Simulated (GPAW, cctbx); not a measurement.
# What do these deviations say about the bonding?

NaCdI3, Pm-3m (no. 221), a = 5.9580 Å, b = 5.9580 Å, c = 5.9580 Å, α = 90.00°, β = 90.00°, γ = 90.00°.

```
atom  mult.    x    y    z
  I1      3  1/2  1/2    0
 Cd1      1  1/2  1/2  1/2
 Na1      1    0    0    0
```

The start was made by putting kin elements into a known structure type; the compound need not exist, or be stable, in this form.

Absolute values of the static structure factors of the conventional cell from DFT (PBE, GPAW) against free spherical atoms, in electrons:

| hkl | d (Å) | free atoms | crystal |
| --- | --- | --- | --- |
| 010 | 5.958 | 85.81 | 85.94 |
| 011 | 4.213 | 5.36 | 4.87 |
| 111 | 3.440 | 105.03 | 105.29 |
| 020 | 2.979 | 183.10 | 183.07 |
| 021 | 2.664 | 74.32 | 74.28 |
| 121 | 2.432 | 4.76 | 4.85 |
| 022 | 2.107 | 164.68 | 164.59 |
| 122 | 1.986 | 67.54 | 67.48 |
| 030 | 1.986 | 67.54 | 67.45 |
| 031 | 1.884 | 3.94 | 4.03 |

**Question.** Which way does charge move, and which reflections show it best?

Project each element's phase sum on the total phase. At low angle |F| should rise if density moves to atoms that scatter in phase and fall if it moves to atoms that scatter against it.

| hkl | I in phase | Cd in phase | Na in phase | change (e) | (%) |
| --- | --- | --- | --- | --- | --- |
| 010 | +1.0 | +1.0 | -1.0 | +0.13 | +0.2 |
| 011 | -1.0 | +1.0 | +1.0 | -0.49 | -9.1 |
| 111 | +3.0 | -1.0 | +1.0 | +0.26 | +0.2 |
| 020 | +3.0 | +1.0 | +1.0 | -0.04 | 0.0 |
| 021 | +1.0 | +1.0 | -1.0 | -0.04 | -0.1 |
| 121 | -1.0 | +1.0 | +1.0 | +0.08 | +1.7 |
| 022 | +3.0 | +1.0 | +1.0 | -0.09 | -0.1 |
| 122 | +1.0 | +1.0 | -1.0 | -0.06 | -0.1 |

Low-angle reflections that set elements apart and change by more than 0.05 e: 010, 011, 111, 121 and 122. The real-space density gives Voronoi charges I -0.26, Cd +0.34, Na +0.45 e. The signs that these charges predict hold for 010, 011 and 111 and fail for 121 and 122, so the simple rule can't give the direction here. The reflections see the density near the nuclei and the atoms' change of size and shape; Voronoi cells count what crosses the midplanes.

Measured cost of the runs behind these results (NaCdI3), on shared hosts:

| program | run | level | atoms | k-mesh | cutoff | hardware | wall time |
| --- | --- | --- | --- | --- | --- | --- | --- |
| GPAW | relaxation | PBE | 5 | 3×3×3 | 570 eV | 4 MPI ranks of Intel Xeon Platinum 8488C (Sapphire Rapids) | 23 s |
| GPAW | SCF and density | PBE | 5 | 3×3×3 | 450 eV | 4 MPI ranks of Intel Xeon Platinum 8488C (Sapphire Rapids) | 8.6 s |
| cctbx | structure factors | – | – | – | – | 1 thread of Intel Xeon Platinum 8488C (Sapphire Rapids) | 0.26 s |

Each time is that of one step. Some steps read the files of earlier runs, which need not all be listed here.

[Outputs are excerpts: Python notices, other lines and further rows are left out; steps that failed or that the build refused (PBEsol, TPSS) are not shown.]

[Logs are printed without paths, hosts, clocks, repeated set-up lines and the standing remarks that a program may print on its own settings, such as how far it seeks lower states.]
